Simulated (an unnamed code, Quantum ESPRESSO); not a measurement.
# Thickness dependence of 1T-TiS2, part 6 of 8

Wanted: polarisability and band edges of 1T-TiS2, layer by layer.

Quantum ESPRESSO 7.5; plane-wave DFT, PBE, GBRV ultrasoft pseudopotentials; geometry by the unnamed code with PAW datasets.

So far. Step 13 (Potential by pp.x, 2 layers): The slope in the vacuum is 0.100 eV/Å for an applied 0.10 V/Å, as it should be. Step 14 (Bands along a path, 2 layers: no field): By band count these two levels touch or overlap: there is no gap, and they are no band edges.

### Step 16. Relaxation with the unnamed code, 3 layers

Level of this step: plane-wave DFT, PBE-D3(BJ), unnamed-code PAW (unnamed code).

System of this step: 1T-TiS2, 3 layers, AA stacking. The cell holds 9 atoms: 6 S and 3 Ti. Cell: a = 3.410 Å, b = 3.410 Å, c = 32.942 Å, α = 90.0°, β = 90.0°, γ = 120.0°. It derives from TiS2. Vacuum lies along c.

File input.yaml:

```yaml
crystal:
  lattice:
    - [3.41, 0.0, 0.0]
    - [-1.705, 2.9531466269, 0.0]
    - [0.0, 0.0, 32.9416486768]
  atoms:
    - { symbol: S, position: [0.6666666667, 0.3333333333, 0.2580320154] }
    - { symbol: Ti, position: [0.0, 0.0, 0.3052956318] }
    - { symbol: S, position: [0.3333333333, 0.6666666667, 0.3525592482] }
    - { symbol: S, position: [0.6666666667, 0.3333333333, 0.4527363836] }
    - { symbol: Ti, position: [0.0, 0.0, 0.5] }
    - { symbol: S, position: [0.3333333333, 0.6666666667, 0.5472636164] }
    - { symbol: S, position: [0.6666666667, 0.3333333333, 0.6474407518] }
    - { symbol: Ti, position: [0.0, 0.0, 0.6947043682] }
    - { symbol: S, position: [0.3333333333, 0.6666666667, 0.7419679846] }
kpoints:
  mp_grid: { grid: [12, 12, 1] }
hamiltonian:
  xc: pbe
  dispersion: d3bj
scf:
  occupations: { method: fermi_dirac, width: 0.05 }
  convergence: { dr2_threshold: 1.0e-08 }
efield:
  axis: 3
  dipole_correction: true
  ramp_position: 0.97
  ramp_width: 0.04
relax:
  f_tol: 0.01
  cell: { fix: [c, alpha, beta] }
output:
  write_potential: true
  write_density: true
  volumetric_format: npy
```

The run is started by

```sh
dft run input.yaml --threads 4 --pin off --max-ram 8192MiB --backend cpu --events-out ev --progress --plain --runs-dir out
```

Numbers of over 12 decimals in the logs are rounded to 6 here.

The program printed:

```text
[...]
Crystal: 9 atoms, lattice volume = 331.730 Å³
Basis set: ecut = 420 eV, 6483 PW (Γ), exchange–correlation on 48×48×450 points (8 copies of the dense FFT grid, shifted against one another)
Bands: 45, of which v1, the nominal top of the filled ones, is band 36 counted from 1 (35 counted from 0)
Symmetry: 6 space group operations
k-points: 19 of 144 (time reversal used)
[...]
SCF iter   1: F=—  HF=-12925.290473 eV  |F-HF|=—  |Δ(HF+E_count)|=         —  Δρ=1.54e-3  dr2=1.57e-2  ethr=1.77e-3  p=0.001 e·Å  D=3.01e-4 V/Å  ΔV_dip=-0.01 eV  dr2_dipole=1.05e-4  V_vac-E_F(+/−)=5.97/5.98 eV  ⟨swp⟩=6.7  Hψ=3635  notcnv=0
[...]
SCF iter   8: F=-12925.294196 eV  HF=-12925.294196 eV  |F-HF|=4.68e-8  |Δ(HF+E_count)|=   1.01e-7  Δρ=1.09e-6  dr2=2.28e-9  ethr=1.39e-11  p=-0.000 e·Å  D=-7.39e-7 V/Å  ΔV_dip=0.00 eV  dr2_dipole=1.30e-11  V_vac-E_F(+/−)=5.93/5.93 eV  ⟨swp⟩=9.1  Hψ=5565  notcnv=0
SCF 1 converged in 8 iterations: F = -12925.294196 eV  dr2 = 2.28e-9
[...]
relax step   1: F+E_penalty+E_count = -12925.29419577 eV  Δ(F+E_penalty+E_count) = +0.000e0 eV  max|allowed force component| = 1.562e0 eV/Å  Δτ_max = 0.0000 Å  P = -5.234 GPa  Ω = 331.730 Å³  fix = [c, alpha, beta]  reactions: c -7.685 GPa  (8 SCF iters, accepted)
Crystal: 9 atoms, lattice volume = 328.373 Å³
Basis set: ecut = 420 eV, 6447 PW (Γ), exchange–correlation on 48×48×450 points (8 copies of the dense FFT grid, shifted against one another)
[...]
SCF iter  10: F=-12925.941903 eV  HF=-12925.941903 eV  |F-HF|=2.93e-10  |Δ(HF+E_count)|=   1.94e-8  Δρ=8.65e-7  dr2=2.81e-9  ethr=1.39e-11  p=-0.000 e·Å  D=-4.21e-7 V/Å  ΔV_dip=0.00 eV  dr2_dipole=1.21e-12  V_vac-E_F(+/−)=5.76/5.76 eV  ⟨swp⟩=9.0  Hψ=5735  notcnv=0
SCF 2 converged in 10 iterations: F = -12925.941903 eV  dr2 = 2.81e-9
[...]
relax step   2: F+E_penalty+E_count = -12925.94190309 eV  Δ(F+E_penalty+E_count) = -6.477e-1 eV  max|allowed force component| = 4.388e-1 eV/Å  Δτ_max = 0.1944 Å  P = +0.198 GPa  Ω = 328.373 Å³  energy of the carried Pulay correction = +8.623e-5 eV  fix = [c, alpha, beta]  reactions: c +0.682 GPa  (10 SCF iters, accepted)
Crystal: 9 atoms, lattice volume = 322.654 Å³
Basis set: ecut = 420 eV, 6363 PW (Γ), exchange–correlation on 48×48×450 points (8 copies of the dense FFT grid, shifted against one another)
[...]
SCF iter  10: F=-12926.039234 eV  HF=-12926.039234 eV  |F-HF|=5.60e-10  |Δ(HF+E_count)|=   5.62e-8  Δρ=9.38e-7  dr2=7.47e-9  ethr=1.39e-11  p=0.000 e·Å  D=2.71e-6 V/Å  ΔV_dip=-0.00 eV  dr2_dipole=1.83e-10  V_vac-E_F(+/−)=5.79/5.79 eV  ⟨swp⟩=9.3  Hψ=5663  notcnv=0
SCF 3 converged in 10 iterations: F = -12926.039234 eV  dr2 = 7.47e-9
relax step   3: F+E_penalty+E_count = -12926.03923391 eV  Δ(F+E_penalty+E_count) = -9.733e-2 eV  max|allowed force component| = 6.177e-2 eV/Å  Δτ_max = 0.1923 Å  P = -0.460 GPa  Ω = 322.654 Å³  energy of the carried Pulay correction = +2.351e-4 eV  fix = [c, alpha, beta]  reactions: c -0.991 GPa  (10 SCF iters, accepted)
[...]
relax step   4: F+E_penalty+E_count = -12926.09423986 eV  Δ(F+E_penalty+E_count) = -5.501e-2 eV  max|allowed force component| = 7.107e-2 eV/Å  Δτ_max = 0.1927 Å  P = -0.296 GPa  Ω = 320.469 Å³  energy of the carried Pulay correction = +2.927e-4 eV  fix = [c, alpha, beta]  reactions: c -1.015 GPa  (11 SCF iters, accepted)
[...]
relax step   5: F+E_penalty+E_count = -12926.14445858 eV  Δ(F+E_penalty+E_count) = -5.022e-2 eV  max|allowed force component| = 5.074e-2 eV/Å  Δτ_max = 0.1935 Å  P = -0.268 GPa  Ω = 321.380 Å³  energy of the carried Pulay correction = +2.687e-4 eV  fix = [c, alpha, beta]  reactions: c -0.759 GPa  (10 SCF iters, accepted)
[...]
relax step   6: F+E_penalty+E_count = -12926.17783871 eV  Δ(F+E_penalty+E_count) = -3.338e-2 eV  max|allowed force component| = 2.787e-2 eV/Å  Δτ_max = 0.1929 Å  P = -0.113 GPa  Ω = 321.535 Å³  energy of the carried Pulay correction = +2.646e-4 eV  fix = [c, alpha, beta]  reactions: c -0.372 GPa  (10 SCF iters, accepted)
[...]
relax step   7: F+E_penalty+E_count = -12926.18265535 eV  Δ(F+E_penalty+E_count) = -4.817e-3 eV  max|allowed force component| = 1.526e-2 eV/Å  Δτ_max = 0.0641 Å  P = -0.042 GPa  Ω = 322.235 Å³  energy of the carried Pulay correction = +2.462e-4 eV  fix = [c, alpha, beta]  reactions: c -0.121 GPa  (9 SCF iters, accepted)
[...]
relax step   8: F+E_penalty+E_count = -12926.18351991 eV  Δ(F+E_penalty+E_count) = -8.646e-4 eV  max|allowed force component| = 1.584e-2 eV/Å  Δτ_max = 0.0504 Å  P = +0.005 GPa  Ω = 322.131 Å³  energy of the carried Pulay correction = +2.489e-4 eV  fix = [c, alpha, beta]  reactions: c -0.014 GPa  (9 SCF iters, accepted)
[...]
relax step   9: F+E_penalty+E_count = -12926.18362656 eV  Δ(F+E_penalty+E_count) = -1.066e-4 eV  max|allowed force component| = 9.144e-4 eV/Å  Δτ_max = 0.0074 Å  P = +0.005 GPa  Ω = 322.342 Å³  energy of the carried Pulay correction = +2.434e-4 eV  fix = [c, alpha, beta]  reactions: c +0.007 GPa  (8 SCF iters, accepted)
[...]
SCF iter   4: F=-12926.183340 eV  HF=-12926.183340 eV  |F-HF|=3.97e-9  |Δ(HF+E_count)|=   1.50e-8  Δρ=9.27e-7  dr2=5.18e-9  ethr=1.39e-11  p=-0.000 e·Å  D=-3.68e-7 V/Å  ΔV_dip=0.00 eV  dr2_dipole=2.25e-12  V_vac-E_F(+/−)=5.84/5.84 eV  ⟨swp⟩=10.1  Hψ=6330  notcnv=0
SCF 10 converged in 4 iterations: F = -12926.183340 eV  dr2 = 5.18e-9
relax step  10: F+E_penalty+E_count = -12926.18334009 eV  Δ(F+E_penalty+E_count) = +2.865e-4 eV  max|allowed force component| = 9.431e-4 eV/Å  Δτ_max = 0.0000 Å  P = +0.007 GPa  Ω = 322.342 Å³  fix = [c, alpha, beta]  reactions: c +0.008 GPa  stress off target by 6.21e-3 GPa on what of the cell is left free  SCF on the basis re-selected at this cell (its energy is not comparable with the rows above)  (4 SCF iters)
[...]
SCF converged after 4 iterations
Free energy (F): -12926.183340 eV
[...]
Internal energy: -12926.174345 eV  (E = F + TS)
E sigma→0 (E₀):  -12926.178842 eV
Entropy (-TS):   -0.008995 eV (-0.999 meV/atom)
Fermi energy:    1.423625 eV
Dipole field:    D = 0.000001 V/Å  (p = 0.000002 e·Å, saw-weighted, corrected)
Work function:   Φ+ = 5.8368 eV   Φ− = 5.8368 eV
[...]
--- Forces (eV/Å), atoms counted from 1 ---
  atom   1  S      0.00000000     0.00000000    -0.00094321
  atom   2  Ti     0.00000000    -0.00000000    -0.00084162
  atom   3  S      0.00000000    -0.00000000    -0.00004905
  atom   4  S      0.00000000     0.00000000    -0.00091897
  atom   5  Ti     0.00000000     0.00000000     0.00000073
  atom   6  S      0.00000000    -0.00000000     0.00094259
  atom   7  S      0.00000000     0.00000000     0.00003273
  atom   8  Ti     0.00000000     0.00000000     0.00085539
  atom   9  S      0.00000000    -0.00000000     0.00092002
  max |Σ_I F_I| component: 1.40e-6 eV/Å
--- Stress (GPa, compression-positive) ---
        0.006205       0.000000       0.000000
        0.000000       0.006205       0.000000
        0.000000       0.000000       0.007805
  P = ⅓ Tr σ = 0.0067 GPa (0.067 kbar)
--- Band table (eV; the first three rows and the last of 19) ---
  k-point 0: bands = [... 32 lower, 1.5529, 1.5529, 1.6158, 1.6158, 1.9794, 1.9794, 1.9898, 1.9898, ... 5 higher]
  k-point 1: bands = [... 32 lower, 1.0344, 1.1131, 1.1405, 1.2049, 2.1438, 2.1481, 2.1607, 2.3578, ... 5 higher]
  k-point 2: bands = [... 32 lower, 0.5283, 0.6458, 0.7201, 1.0478, 2.0271, 2.0838, 2.1094, 2.7811, ... 5 higher]
  k-point 18: bands = [... 32 lower, -0.9958, -0.9958, -0.8343, -0.8343, 2.7444, 2.7547, 2.7592, 3.0176, ... 5 higher]
--- Relaxed structure (9 steps of the walk, 9 accepted, 1 SCFs on fresh bases) ---
[...]
cell:  # Å, volume = 322.3416 Å³
    - [3.361400, 0, 0]
    - [-1.680700, 2.911058, 0]
    - [0, 0, 32.9416486768]
  atoms:
    - { symbol: S, position: [0.666667, 0.333333, 0.287626] }
    - { symbol: Ti, position: [3.7561554911491055e-17, 1.0731872831854572e-17, 0.331293] }
    - { symbol: S, position: [0.333333, 0.666667, 0.374579] }
    - { symbol: S, position: [0.666667, 0.333333, 0.456626] }
    - { symbol: Ti, position: [0, 0, 0.500000] }
    - { symbol: S, position: [0.333333, 0.666667, 0.543373] }
    - { symbol: S, position: [0.666667, 0.333333, 0.625421] }
    - { symbol: Ti, position: [-3.7561047350919713e-17, -1.0731727814548474e-17, 0.668708] }
    - { symbol: S, position: [0.333333, 0.666667, 0.712375] }
```

The job ended after 65 s (4 threads of Arm Neoverse V2, shared host; peak memory 0.78 GiB; 4.2 min of CPU time).

Step by step:

| step | energy less that of the first step (eV) | largest force component (eV/Å) | pressure (GPa) | volume (Å³) |
| --- | --- | --- | --- | --- |
| 1 | 0.0000 | 1.5616 | -5.23 | 331.73 |
| 2 | -0.6477 | 0.4388 | 0.20 | 328.37 |
| 3 | -0.7450 | 0.0618 | -0.46 | 322.65 |
| 4 | -0.8000 | 0.0711 | -0.30 | 320.47 |
| 5 | -0.8503 | 0.0507 | -0.27 | 321.38 |
| 6 | -0.8836 | 0.0279 | -0.11 | 321.53 |
| 7 | -0.8885 | 0.0153 | -0.04 | 322.23 |
| 8 | -0.8893 | 0.0158 | 0.00 | 322.13 |
| 9 | -0.8894 | 0.0009 | 0.01 | 322.34 |
| 10* | -0.8891 | 0.0009 | 0.01 | 322.34 |

Relaxation steps marked * repeat the geometry before them on a plane-wave basis chosen anew for their cell, so energy and pressure can jump there.

Forces are held to the 6 operations that the run works with; a distortion that breaks them can't arise in this run.

| cell as run | before | after | change |
| --- | --- | --- | --- |
| a (Å) | 3.410 | 3.361 | -1.4 % |
| b (Å) | 3.410 | 3.361 | -1.4 % |

The atoms that moved most (Å, along periodic axes as changes of fractional coordinates times the final cell, across vacuum about the mean position):

| atom | dx | dy | dz | length |
| --- | --- | --- | --- | --- |
| S1 | 0.000 | 0.000 | 0.975 | 0.975 |
| S9 | 0.000 | 0.000 | -0.975 | 0.975 |
| Ti2 | 0.000 | 0.000 | 0.856 | 0.856 |
| Ti8 | 0.000 | 0.000 | -0.856 | 0.856 |
| S3 | 0.000 | 0.000 | 0.725 | 0.725 |
| S7 | 0.000 | 0.000 | -0.725 | 0.725 |
| S6 | 0.000 | 0.000 | -0.128 | 0.128 |
| S4 | 0.000 | 0.000 | 0.128 | 0.128 |

Read from the output:

* free energy: -12926.1833 eV
* energy at zero smearing: -12926.1788 eV
* smearing term TS: 0.008995 eV
* Fermi energy: 1.424 eV
* work function of the upper face: 5.837 eV
* work function of the lower face: 5.837 eV
* dipole along the normal: 2.17e-6 e·Å

### Step 17. Self-consistent run, 3 layers: no field

Level of this step: plane-wave DFT, PBE, GBRV ultrasoft pseudopotentials (Quantum ESPRESSO 7.5).

File n3.f0.in:

```
&control
  prefix = 'n3.f0'
  outdir = './out'
  pseudo_dir = './pseudo'
  calculation = 'scf'
  tprnfor = .true.
  tefield = .true.
  dipfield = .true.
/
&system
  ibrav = 0
  nat = 9
  ntyp = 2
  ecutwfc = 40
  ecutrho = 200
  occupations = 'smearing'
  smearing = 'fd'
  degauss = 0.004
  edir = 3
  emaxpos = 0.97
  eopreg = 0.04
  eamp = 0.0
  nbnd = 40
/
&electrons
  conv_thr = 1e-09
  mixing_beta = 0.4
  electron_maxstep = 120
  mixing_mode = 'plain'
/
ATOMIC_SPECIES
  S   32.0600  s_pbe_v1.4.uspp.F.UPF
  Ti  47.8670  ti_pbe_v1.4.uspp.F.UPF
CELL_PARAMETERS angstrom
  3.36139982404622 -0.00000000000000 -0.00000000000000
  -1.68069991202311 2.91105763990057 -0.00000000000000
  -0.00000000000000 -0.00000000000000 32.94164867680000
ATOMIC_POSITIONS crystal
  S   0.666666666667 0.333333333333 0.287625838696
  Ti  0.000000000000 0.000000000000 0.331292810671
  S   0.333333333333 0.666666666667 0.374579030325
  S   0.666666666667 0.333333333333 0.456625746022
  Ti  -0.000000000000 -0.000000000000 0.499999628664
  S   0.333333333333 0.666666666667 0.543373499300
  S   0.666666666667 0.333333333333 0.625421323413
  Ti  -0.000000000000 -0.000000000000 0.668707540623
  S   0.333333333333 0.666666666667 0.712374582286
K_POINTS automatic
  12 12 1 0 0 0
```

The run is started by

```sh
OMP_NUM_THREADS=1 mpirun -n 4 pw.x -nk 4 -in n3.f0.in > n3.f0.out
```

The program printed:

```text
[banner, memory and clock lines left out]
Program PWSCF v.7.5 starts
[...]
number of electrons       =        72.00
     number of Kohn-Sham states=           40
     kinetic-energy cutoff     =      40.0000  Ry
     charge density cutoff     =     200.0000  Ry
[...]
number of k points=    74  Fermi-Dirac smearing, width (Ry)=  0.0040
[...]
Dense  grid:   104063 G-vectors     FFT dimensions: (  30,  30, 288)
[...]
negative rho (up, down):  9.021E-03 0.000E+00
[...]
Starting wfcs are   54 randomized atomic wfcs
[...]
negative rho (up, down):  8.916E-03 0.000E+00
[...]
estimated scf accuracy    <       0.64054218 Ry
[...]
negative rho (up, down):  8.668E-03 0.000E+00
[...]
estimated scf accuracy    <       0.04403620 Ry
[...]
negative rho (up, down):  8.683E-03 0.000E+00
[...]
estimated scf accuracy    <       0.73302046 Ry
[...]
negative rho (up, down):  8.628E-03 0.000E+00
[...]
estimated scf accuracy    <       0.10976175 Ry
[...]
negative rho (up, down):  8.611E-03 0.000E+00
[...]
estimated scf accuracy    <       0.27050725 Ry
[...]
negative rho (up, down):  7.986E-03 0.000E+00
[...]
estimated scf accuracy    <       0.01257967 Ry
[...]
negative rho (up, down):  8.005E-03 0.000E+00
[...]
estimated scf accuracy    <       0.03045295 Ry
[...]
negative rho (up, down):  8.048E-03 0.000E+00
[...]
estimated scf accuracy    <       0.01559306 Ry
[...]
negative rho (up, down):  8.065E-03 0.000E+00
[...]
estimated scf accuracy    <       0.00221052 Ry
[...]
negative rho (up, down):  8.016E-03 0.000E+00
[...]
estimated scf accuracy    <       0.00227516 Ry
[...]
negative rho (up, down):  7.997E-03 0.000E+00
[...]
estimated scf accuracy    <       0.00025011 Ry
[...]
negative rho (up, down):  8.009E-03 0.000E+00
[...]
estimated scf accuracy    <       0.00125748 Ry
[...]
negative rho (up, down):  8.018E-03 0.000E+00
[...]
estimated scf accuracy    <       0.00027717 Ry
[...]
negative rho (up, down):  8.023E-03 0.000E+00
[...]
estimated scf accuracy    <       0.00014323 Ry
[...]
negative rho (up, down):  8.023E-03 0.000E+00
[...]
estimated scf accuracy    <       0.00006840 Ry
[...]
negative rho (up, down):  8.021E-03 0.000E+00
[...]
estimated scf accuracy    <       0.00007542 Ry
[...]
negative rho (up, down):  8.019E-03 0.000E+00
[...]
estimated scf accuracy    <       0.00002561 Ry
[...]
negative rho (up, down):  8.018E-03 0.000E+00
[...]
estimated scf accuracy    <       0.00000588 Ry
[...]
negative rho (up, down):  8.018E-03 0.000E+00
[...]
estimated scf accuracy    <       0.00000049 Ry
[...]
negative rho (up, down):  8.019E-03 0.000E+00
[...]
estimated scf accuracy    <       0.00000037 Ry
[...]
negative rho (up, down):  8.019E-03 0.000E+00
[...]
estimated scf accuracy    <       0.00000004 Ry
[...]
negative rho (up, down):  8.018E-03 0.000E+00
[...]
estimated scf accuracy    <       0.00000006 Ry
[...]
negative rho (up, down):  8.018E-03 0.000E+00
[...]
estimated scf accuracy    <          7.1E-09 Ry
[...]
negative rho (up, down):  8.019E-03 0.000E+00
[...]
estimated scf accuracy    <          3.8E-09 Ry
[...]
negative rho (up, down):  8.019E-03 0.000E+00
[...]
Total length         59.7607 bohr
[...]
estimated scf accuracy    <          2.2E-09 Ry
[...]
negative rho (up, down):  8.019E-03 0.000E+00
[...]
Computed dipole along edir(3) :
        Dipole                0.0001 Ry au,          0.0002 Debye
        Dipole field          0.0000 Ry au,
        Potential amp.       -0.0000 Ry
        Total length         59.7607 bohr
[...]
the Fermi energy is     1.4231 ev
!    total energy              =    -503.18970428 Ry
     estimated scf accuracy    <          8.0E-10 Ry
     smearing contrib. (-TS)   =      -0.00079031 Ry
     internal energy E=F+TS    =    -503.18891397 Ry
[...]
one-electron contribution =   -5213.69763888 Ry
     hartree contribution      =    2614.23267662 Ry
     xc contribution           =    -104.86144263 Ry
     ewald contribution        =    2201.13749091 Ry
     electric field correction =       0.00000000 Ry
     convergence has been achieved in  26 iterations
     negative rho (up, down):  8.019E-03 0.000E+00
[...]
Total force =     0.008032     Total SCF correction =     0.000108
[...]
```

Read from the output:

```
free energy                          : -6846.2447 eV
energy at zero smearing              : -6846.2393 eV
Fermi energy                         : 1.423 eV
dipole along the normal              : 4.16e-5 e·Å
valence top, on the run's zero       : 1.618 eV
conduction bottom, on the run's zero : 1.401 eV
```

By band count these two levels touch or overlap: there is no gap, and they are no band edges.

### Step 18. Potential by pp.x, 3 layers

File n3.f0.pot.in:

```
&inputpp
  prefix = 'n3.f0'
  outdir = './out'
  filplot = 'n3.f0.pot.dat'
  plot_num = 11
/
```

The run is started by

```sh
OMP_NUM_THREADS=1 mpirun -n 4 pp.x -in n3.f0.pot.in > n3.f0.pot.out
```

This step gave:

```
work function of the upper face                                       : 5.845 eV
slope of the potential above                                          : 1.59e-5 eV/Å
upper vacuum line continued to the top atoms, over the Fermi level    : 5.845 eV
work function of the lower face                                       : 5.846 eV
slope of the potential below                                          : -1.08e-5 eV/Å
lower vacuum line continued to the bottom atoms, over the Fermi level : 5.846 eV
```

(Continued in part 7 of 8.)

[Logs are printed without paths, hosts, clocks, repeated set-up lines and the standing remarks that a program may print on its own settings, such as how far it seeks lower states.]

[Hosts, paths, dates, database ids (printed as entryN), source tags and the programs' standing remarks are cut or masked in the printed files.]

[Maps of the electrostatic potential energy from the unnamed code leave out the sawtooth potential of an applied field or a dipole correction, so their vacuum need not be flat; planar profiles and work functions include it.]
